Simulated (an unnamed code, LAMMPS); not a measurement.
# A ladder of settings on rapidly quenched Fe77P23 (at. %) (66 atoms), part 3 of 3

Aim: see how far forces, energy and pressure of rapidly quenched Fe77P23 (at. %) (66 atoms) move when the settings change, and what each change costs. A setting counts as converged where the r.m.s. difference of forces stays under 1 % of the r.m.s. force.

unnamed code; Kohn-Sham DFT, PBE, PAW (set soft_2), plane waves.

The cell: 51 Fe and 15 P. The quench rate of 300 K/ps far exceeds what a furnace or splat quench reaches. The network of bonds at the start is that of the classical potential that made the cell.

So far. Step 6 (Functional LDA): Forces differ from the reference by 238 meV/Å r.m.s., 38 % of their size; the pressure by -14 GPa. The magnetic state differs (moment 95.7 against 106.9 μB, single sites by up to 0.5 μB), so this needn't be the setting's effect alone. Step 7 (Support functions medium): Forces differ from the reference by 1.1 meV/Å r.m.s., 0.18 % of their size, well within a tolerance of 1 %; the energy by -3.0 meV/atom and the pressure by +0.021 GPa.

### Step 9. What the reference run shows

With the settings judged, the reference run is read for its physics.

Neighbours are counted within 3.27 Å (Fe-Fe), 2.93 Å (Fe-P).

Length of the force by element and coordination:

| element | coordination | atoms | mean length of the force (eV/Å) | spread | least | most |
| --- | --- | --- | --- | --- | --- | --- |
| Fe | all | 51 | 1.04 | 0.415 | 0.188 | 1.98 |
| Fe | 8 | 1 | 0.941 | 0 | 0.941 | 0.941 |
| Fe | 9 | 3 | 0.933 | 0.483 | 0.381 | 1.56 |
| Fe | 10 | 6 | 0.968 | 0.498 | 0.289 | 1.88 |
| Fe | 11 | 10 | 0.923 | 0.384 | 0.362 | 1.73 |
| Fe | 12 | 16 | 1.25 | 0.278 | 0.791 | 1.67 |
| Fe | 13 | 11 | 0.878 | 0.339 | 0.188 | 1.33 |
| Fe | 14 | 3 | 1.11 | 0.675 | 0.336 | 1.98 |
| Fe | 15 | 1 | 0.983 | 0 | 0.983 | 0.983 |
| P | all | 15 | 0.886 | 0.270 | 0.427 | 1.29 |
| P | 3 | 3 | 0.769 | 0.249 | 0.429 | 1.02 |
| P | 4 | 2 | 0.720 | 0.192 | 0.528 | 0.912 |
| P | 5 | 2 | 1.24 | 0.0206 | 1.22 | 1.26 |
| P | 6 | 5 | 0.931 | 0.118 | 0.808 | 1.14 |
| P | 7 | 2 | 0.859 | 0.432 | 0.427 | 1.29 |
| P | 8 | 1 | 0.693 | 0 | 0.693 | 0.693 |

Magnetic moments by element and coordination:

| element | coordination | atoms | mean moment (μB) | spread | least | most |
| --- | --- | --- | --- | --- | --- | --- |
| Fe | all | 51 | 2.13 | 0.240 | 1.59 | 2.68 |
| Fe | 8 | 1 | 1.85 | 0 | 1.85 | 1.85 |
| Fe | 9 | 3 | 1.94 | 0.087 | 1.85 | 2.06 |
| Fe | 10 | 6 | 2.16 | 0.110 | 1.96 | 2.29 |
| Fe | 11 | 10 | 2.25 | 0.231 | 1.84 | 2.68 |
| Fe | 12 | 16 | 2.05 | 0.182 | 1.81 | 2.50 |
| Fe | 13 | 11 | 2.15 | 0.317 | 1.59 | 2.49 |
| Fe | 14 | 3 | 2.13 | 0.190 | 1.98 | 2.39 |
| Fe | 15 | 1 | 2.47 | 0 | 2.47 | 2.47 |
| P | all | 15 | -0.0982 | 0.0175 | -0.135 | -0.0684 |
| P | 3 | 3 | -0.115 | 0.0201 | -0.135 | -0.0873 |
| P | 4 | 2 | -0.0907 | 0.0037 | -0.0944 | -0.087 |
| P | 5 | 2 | -0.109 | 0.0018 | -0.111 | -0.108 |
| P | 6 | 5 | -0.0879 | 0.0143 | -0.110 | -0.0684 |
| P | 7 | 2 | -0.101 | 0.0144 | -0.116 | -0.087 |
| P | 8 | 1 | -0.0857 | 0 | -0.0857 | -0.0857 |

Density of states as counts of states in windows of 1 eV (from the Fermi level), total and the larger projections:

| from (eV) | to (eV) | total up | total down | Fe d | P p | Fe s | P s |
| --- | --- | --- | --- | --- | --- | --- | --- |
| -18 | -13 | 0.0 | 0.0 | 0.0 | 0.0 | 0.0 | 0.0 |
| -13 | -12 | 0.3 | 0.5 | 0.0 | 0.0 | 0.3 | 0.4 |
| -12 | -11 | 5.3 | 5.5 | 0.5 | 0.3 | 2.8 | 7.1 |
| -11 | -10 | 6.4 | 6.3 | 1.0 | 0.6 | 1.8 | 9.3 |
| -10 | -9 | 3.0 | 2.8 | 0.4 | 0.3 | 0.5 | 4.5 |
| -9 | -8 | 0.0 | 0.0 | 0.0 | 0.0 | 0.0 | 0.0 |
| -8 | -7 | 1.0 | 0.9 | 0.1 | 0.2 | 1.5 | 0.1 |
| -7 | -6 | 4.9 | 3.1 | 0.9 | 1.9 | 4.7 | 0.5 |
| -6 | -5 | 15.1 | 9.6 | 6.9 | 9.1 | 7.6 | 0.7 |
| -5 | -4 | 31.7 | 14.1 | 26.5 | 11.0 | 7.0 | 0.7 |
| -4 | -3 | 55.6 | 21.0 | 58.9 | 10.1 | 5.4 | 0.6 |
| -3 | -2 | 61.5 | 34.5 | 80.5 | 8.1 | 4.0 | 0.6 |
| -2 | -1 | 64.2 | 49.3 | 100.3 | 6.0 | 3.1 | 0.7 |
| -1 | 0 | 47.4 | 41.9 | 77.9 | 5.5 | 2.5 | 0.7 |
| 0 | 1 | 19.7 | 48.1 | 54.5 | 7.6 | 2.7 | 0.7 |
| 1 | 2 | 12.9 | 63.1 | 61.6 | 8.3 | 3.0 | 0.6 |
| 2 | 3 | 8.8 | 26.5 | 20.8 | 7.0 | 4.0 | 0.4 |
| 3 | 4 | 7.4 | 10.8 | 5.5 | 3.4 | 4.5 | 0.4 |
| 4 | 5 | 8.4 | 8.4 | 2.9 | 2.1 | 4.9 | 0.4 |

The stored curve holds about 486 of the 891 electrons; the rest, give or take the few that broadening carries across the Fermi level, lie in deeper levels below its range.

The levels nearest the highest filled one (over half full), pooled over k-points and spins:

| level less the highest filled one (eV) | occupation |
| --- | --- |
| -0.0143 | 0.537 |
| -0.0091 | 0.524 |
| -0.0086 | 0.523 |
| -0.0078 | 0.52 |
| -8.0e-4 | 0.503 |
| 0 | 0.501 |
| 0.0031 | 0.493 |
| 0.0048 | 0.489 |
| 0.0054 | 0.488 |
| 0.0078 | 0.481 |
| 0.0082 | 0.481 |
| 0.0105 | 0.475 |

Spin density in the ac plane at fractional y = 0.064, with atoms of Fe and P within 0.2 Å of it.

Ten even steps from '_' (0.0 e/Å³) to '@' (4.1 e/Å³), each cell a mean:
```
__________________..**##::____________________________
____________________::--..____________________________
______________________________________________________
--..________..____________________________________..--
**..______--##==______________________::==::______..**
::________::##==________--++::________==%%--________::
____________....______..**%%--________..::..__________
________________________::--..________________________
____..::______________________________________________
____--==..____________________________________________
____::::..____________________________________________
______________________________________________________
______________________________________________________
______________________________________________________
______________________________________________________
..____________________________________________________
______________________________________________________
________________________..::::________________________
__________::--::________..++++..______________________
__________==@@==__________::::..______________________
::________::--::__________________________________..--
**..______________________________________________--@@
--________________________________________________::++
____________________::::..____________________________
```
Columns run along a (9.7 Å), rows up along c (9.7 Å). Atoms in or near the plane, at fractional coordinates: Fe at (0.23, 0.18), Fe at (0.75, 0.77), Fe at (0.48, 0.73), Fe at (0.24, 0.78), Fe at (0.40, 0.96), Fe at (0.98, 0.09), P at (0.64, 0.01).

ELF in the ac plane at fractional y = 0.064, with atoms of Fe and P within 0.2 Å of it. It is the smooth field of the valence electrons, not physical close to the nuclei.

Values, 13 rows by 16 columns, each cell a mean:
```
0.27 0.35 0.30 0.33 0.29 0.30 0.69 0.42 0.38 0.57 0.42 0.71 0.36 0.17 0.25 0.22
0.29 0.26 0.31 0.26 0.25 0.24 0.28 0.24 0.26 0.37 0.44 0.32 0.17 0.21 0.20 0.32
0.55 0.22 0.24 0.65 0.60 0.24 0.27 0.34 0.26 0.21 0.20 0.50 0.59 0.27 0.26 0.61
0.25 0.29 0.26 0.39 0.34 0.26 0.27 0.69 0.57 0.22 0.23 0.39 0.47 0.24 0.27 0.22
0.23 0.33 0.32 0.27 0.32 0.33 0.24 0.25 0.24 0.24 0.26 0.25 0.25 0.25 0.27 0.33
0.20 0.50 0.45 0.21 0.25 0.22 0.48 0.62 0.60 0.38 0.18 0.24 0.20 0.19 0.20 0.30
0.27 0.25 0.32 0.41 0.30 0.29 0.71 0.48 0.55 0.64 0.29 0.27 0.26 0.18 0.20 0.31
0.21 0.35 0.66 0.66 0.46 0.24 0.61 0.68 0.71 0.57 0.21 0.14 0.22 0.31 0.29 0.19
0.32 0.23 0.56 0.64 0.50 0.22 0.27 0.42 0.37 0.26 0.19 0.17 0.38 0.58 0.50 0.28
0.21 0.24 0.24 0.28 0.24 0.19 0.17 0.34 0.49 0.22 0.19 0.28 0.56 0.68 0.64 0.37
0.24 0.28 0.25 0.67 0.54 0.21 0.25 0.36 0.51 0.23 0.23 0.21 0.32 0.50 0.39 0.27
0.52 0.24 0.26 0.32 0.27 0.24 0.30 0.24 0.29 0.54 0.70 0.63 0.31 0.24 0.25 0.69
0.32 0.29 0.37 0.32 0.29 0.22 0.36 0.25 0.48 0.51 0.17 0.71 0.49 0.15 0.18 0.42
```
Columns run along a (9.7 Å), rows up along c (9.7 Å). Atoms in or near the plane, at fractional coordinates: Fe at (0.23, 0.18), Fe at (0.75, 0.77), Fe at (0.48, 0.73), Fe at (0.24, 0.78), Fe at (0.40, 0.96), Fe at (0.98, 0.09), P at (0.64, 0.01).

The cell holds a total moment of 107 μB; no search proves this magnetic order the lowest. Within 0.4 eV of the Fermi level the largest share is Fe d (86 % of the projected weight).

### Step 10. Distances and neighbours

These statistics describe the geometry on which the runs were made.

Density 6.03 g/cm³, 13.83 Å³ an atom.

Pair distribution functions g(r), in bins of 0.1 Å:

| r (Å) | total | Fe-Fe | Fe-P | P-P |
| --- | --- | --- | --- | --- |
| 2.05 | 0.00 | 0.00 | 0.00 | 0.00 |
| 2.15 | 0.28 | 0.12 | 0.61 | 0.00 |
| 2.25 | 1.38 | 0.88 | 2.44 | 0.00 |
| 2.35 | 2.61 | 2.43 | 3.29 | 0.00 |
| 2.45 | 3.68 | 4.84 | 2.24 | 0.00 |
| 2.55 | 3.38 | 4.30 | 2.32 | 0.00 |
| 2.65 | 1.95 | 2.55 | 1.22 | 0.00 |
| 2.75 | 1.64 | 2.38 | 0.63 | 0.00 |
| 2.85 | 1.11 | 1.87 | 0.00 | 0.00 |
| 2.95 | 0.65 | 1.09 | 0.00 | 0.00 |
| 3.05 | 0.58 | 0.72 | 0.10 | 2.07 |
| 3.15 | 0.44 | 0.17 | 0.19 | 5.20 |
| 3.25 | 0.16 | 0.05 | 0.09 | 1.81 |
| 3.35 | 0.30 | 0.10 | 0.25 | 2.88 |
| 3.45 | 0.36 | 0.05 | 0.32 | 4.37 |
| 3.55 | 0.40 | 0.27 | 0.15 | 3.58 |
| 3.65 | 0.62 | 0.34 | 1.07 | 0.97 |
| 3.75 | 1.11 | 0.56 | 1.95 | 1.81 |
| 3.85 | 1.23 | 0.94 | 1.85 | 0.43 |
| 3.95 | 1.43 | 1.36 | 1.58 | 1.25 |
| 4.05 | 1.28 | 1.50 | 0.93 | 1.18 |
| 4.15 | 1.06 | 1.10 | 0.93 | 1.50 |
| 4.25 | 1.24 | 1.49 | 0.89 | 0.71 |
| 4.35 | 1.18 | 1.41 | 0.90 | 0.34 |
| 4.45 | 1.01 | 1.27 | 0.67 | 0.32 |
| 4.55 | 0.85 | 1.00 | 0.73 | 0.00 |
| 4.65 | 1.30 | 1.24 | 1.45 | 0.90 |
| 4.75 | 1.36 | 1.44 | 1.35 | 0.57 |

Bonds by pair of elements; cutoffs follow the first minimum of g(r), held within bounds set by covalent radii, and pairs that aren't listed don't count as bonded:

| pair A-B | cutoff (Å) | bonds | mean length (Å) | spread (Å) | shortest (Å) | B about A | A about B |
| --- | --- | --- | --- | --- | --- | --- | --- |
| Fe-Fe | 3.27 | 259 | 2.62 | 0.214 | 2.19 | 10.2 | 10.2 |
| Fe-P | 2.93 | 79 | 2.44 | 0.159 | 2.14 | 1.55 | 5.27 |

How many atoms have how many bonded neighbours:

| element | mean | 3 | 4 | 5 | 6 | 7 | 8 | 9 | 10 | 11 | 12 | 13 | 14 | 15 |
| --- | --- | --- | --- | --- | --- | --- | --- | --- | --- | --- | --- | --- | --- | --- |
| Fe | 11.7 | 0 | 0 | 0 | 0 | 0 | 1 | 3 | 6 | 10 | 16 | 11 | 3 | 1 |
| P | 5.27 | 3 | 2 | 2 | 5 | 2 | 1 | 0 | 0 | 0 | 0 | 0 | 0 | 0 |

Bond angles, per cent of each kind in bins of 5°:

| angle (°) | Fe-P-Fe |
| --- | --- |
| 50–55 | 1.1 |
| 55–60 | 8.1 |
| 60–65 | 15.1 |
| 65–70 | 12.4 |
| 70–75 | 5.9 |
| 75–80 | 8.6 |
| 80–85 | 1.1 |
| 85–90 | 2.7 |
| 90–95 | 1.1 |
| 95–100 | 2.1 |
| 100–105 | 2.1 |
| 105–110 | 3.2 |
| 110–115 | 4.8 |
| 115–120 | 4.3 |
| 120–125 | 6.5 |
| 125–130 | 4.8 |
| 130–135 | 3.2 |
| 135–140 | 1.1 |
| 140–145 | 3.2 |
| 145–150 | 1.1 |
| 150–155 | 3.8 |
| 155–160 | 1.1 |
| 160–165 | 0.0 |
| 165–170 | 1.1 |
| 170–175 | 1.1 |
| 175–180 | 0.5 |

Bond angles (no mean is given where the spread exceeds 20°):

| angle | count | mean (°) | spread (°) |
| --- | --- | --- | --- |
| Fe-P-Fe | 186 | - | - |

Bond length by coordination (bonds to H left out):

| element | coordination | atoms | mean bond length (Å) |
| --- | --- | --- | --- |
| Fe | 8 | 1 | 2.54 |
| Fe | 9 | 3 | 2.55 |
| Fe | 10 | 6 | 2.58 |
| Fe | 11 | 10 | 2.59 |
| Fe | 12 | 16 | 2.58 |
| Fe | 13 | 11 | 2.64 |
| Fe | 14 | 3 | 2.63 |
| Fe | 15 | 1 | 2.71 |
| P | 3 | 3 | 2.43 |
| P | 4 | 2 | 2.35 |
| P | 5 | 2 | 2.44 |
| P | 6 | 5 | 2.44 |
| P | 7 | 2 | 2.46 |
| P | 8 | 1 | 2.48 |

First main peaks of g(r), for some of the pairs, lie near 2.5 Å (Fe-Fe) and 2.3 Å (Fe-P). By these cutoffs 31 % of Fe atoms have 12 and 33 % of P atoms have 6 bonded neighbours.

Local excerpt of 17 atoms (numbers count through the whole input) about P56, which has 3 bonded neighbours where the commonest count for P is 6; x, y, z are measured from there.

| atom | x | y | z | distance (Å) | bonds | moment (μB) | Fx | Fy | Fz (eV/Å) |
| --- | --- | --- | --- | --- | --- | --- | --- | --- | --- |
| P56 | 0.00 | 0.00 | 0.00 | 0.00 | 3 | -0.09 | -0.17 | -0.71 | 0.71 |
| Fe49 | 0.06 | 2.18 | 0.67 | 2.28 | 9 | 1.91 | 0.09 | -0.77 | -1.35 |
| Fe19 | 0.25 | -2.38 | -0.50 | 2.45 | 10 | 2.17 | 0.66 | 1.75 | -0.20 |
| Fe34 | -0.30 | -2.02 | 1.83 | 2.74 | 12 | 2.50 | 0.11 | 0.84 | 0.45 |
| P60 | -1.06 | 2.56 | -1.30 | 3.06 | 5 | -0.11 | -0.41 | 1.11 | 0.29 |
| P62 | 2.50 | -1.65 | -0.96 | 3.15 | 6 | -0.08 | -0.75 | -0.23 | 0.21 |
| P55 | 1.69 | -0.65 | 2.60 | 3.17 | 6 | -0.10 | 0.07 | 0.08 | 0.85 |
| Fe48 | 0.28 | 1.33 | 3.03 | 3.32 | 11 | 2.05 | 0.72 | -1.45 | -0.62 |
| Fe5 | -2.32 | 1.45 | 1.98 | 3.38 | 10 | 2.29 | -0.10 | -0.53 | -0.23 |
| P52 | -3.40 | 0.39 | 0.22 | 3.43 | 3 | -0.12 | -0.18 | 0.35 | 0.17 |
| P53 | -2.05 | -0.19 | -2.84 | 3.51 | 4 | -0.09 | 0.38 | -0.10 | -0.36 |
| P54 | -1.38 | -0.26 | 3.33 | 3.62 | 7 | -0.12 | 0.12 | -0.38 | 0.15 |
| Fe44 | -1.29 | -2.24 | -2.56 | 3.64 | 12 | 1.90 | 0.60 | 0.52 | 0.76 |
| P63 | 2.34 | 1.38 | -2.46 | 3.66 | 3 | -0.13 | -0.41 | 0.07 | -0.75 |
| Fe43 | -1.92 | -3.17 | -0.17 | 3.71 | 11 | 2.68 | -0.35 | -0.10 | 0.01 |
| Fe12 | 2.23 | -2.65 | 1.38 | 3.73 | 13 | 2.49 | 0.22 | 0.50 | 0.07 |
| Fe6 | 1.12 | -2.09 | -3.02 | 3.84 | 11 | 2.36 | 0.31 | 0.92 | 0.43 |

The column of bonds counts only the pairs Fe-Fe within 3.27 Å, Fe-P within 2.93 Å; other neighbours, such as metal atoms beside each other in a compound, aren't counted, and periodic images can show an atom twice.

### Step 11. Results

```
free energy per atom        : -3633.7896 eV/atom
pressure                    : -4.81 GPa
r.m.s. force component      : 0.6212 eV/Å
wall time of the 5 DFT runs : 32 min
```

No finished run tests a higher cutoff or a denser k-mesh on its own, so convergence there is open, and in a cell without a clear gap sampling can be the largest error. Of the numerical variants, support functions medium (0.18 %) stays within 1 % of the reference; Γ point alone (13 %) lies over 1 %. Cutoff 250 eV (50 %) changed the magnetic state too, but an energy error of 2307 meV/atom shows a basis that is too small in any case. Functional LDA (38 %) can't be judged, since the magnetic state or the way of reaching it differed too. Differences between support functions and plane waves include what basis error the plane-wave run still has.

442 levels are partly filled, by over 2 % (on the run's k-points): no clear gap opens at this level. Levels of broken or missing bonds inside a gap of the host would look the same. The cell holds a total moment of 107 μB; no search proves this magnetic order the lowest. Counting bonds as in the table, 31 % of Fe atoms have 12 and 33 % of P atoms have 6 bonded neighbours.

What to keep in mind: In the spin-polarised runs the search for a state of lower energy was switched off. The force components of 0.62 eV/Å r.m.s. hold both thermal displacement and the mismatch between the potential that made the cell and DFT. The run was spin polarised, started with 51 parallel moments, ending at 106.9 μB in the cell; that starting order needn't be the real material's, and it bears on forces, charges and levels. The pressure of -4.8 GPa is that of one thermal frame, in which the classical model's bond lengths enter as well as the volume, without the kinetic term.

Wall times in the study that this comes from, which may hold more runs than are used here (Fe17P5, 66 atoms), on shared hosts:

| program | run | level | k-mesh | cutoff | hardware | wall time |
| --- | --- | --- | --- | --- | --- | --- |
| unnamed code | SCF and DOS | PBE, spin-polarised | 2×2×2 | 420 eV | 8 threads of Arm Neoverse V2 | 9.1 min |
| unnamed code | SCF and DOS (altered settings) | PBE, spin-polarised | 2×2×2 | 250 eV | 8 threads of Arm Neoverse V2 | 3.7 min |
| unnamed code | SCF and DOS (altered settings) | PBE, spin-polarised | 1×1×1 | 420 eV | 8 threads of Arm Neoverse V2 | 65 s |
| unnamed code | SCF and DOS | LDA, spin-polarised | 2×2×2 | 420 eV | 8 threads of Arm Neoverse V2 | 9.6 min |
| unnamed code | SCF | PBE, medium-accuracy support functions, spin-polarised | 2×2×2 | 420 eV | 8 threads of Arm Neoverse V2 | 8.9 min |

[Logs are printed without paths, hosts, clocks, repeated set-up lines and the standing remarks that a program may print on its own settings, such as how far it seeks lower states.]

[Hosts, paths, dates, database ids (printed as entryN), source tags and the programs' standing remarks are cut or masked in the printed files.]
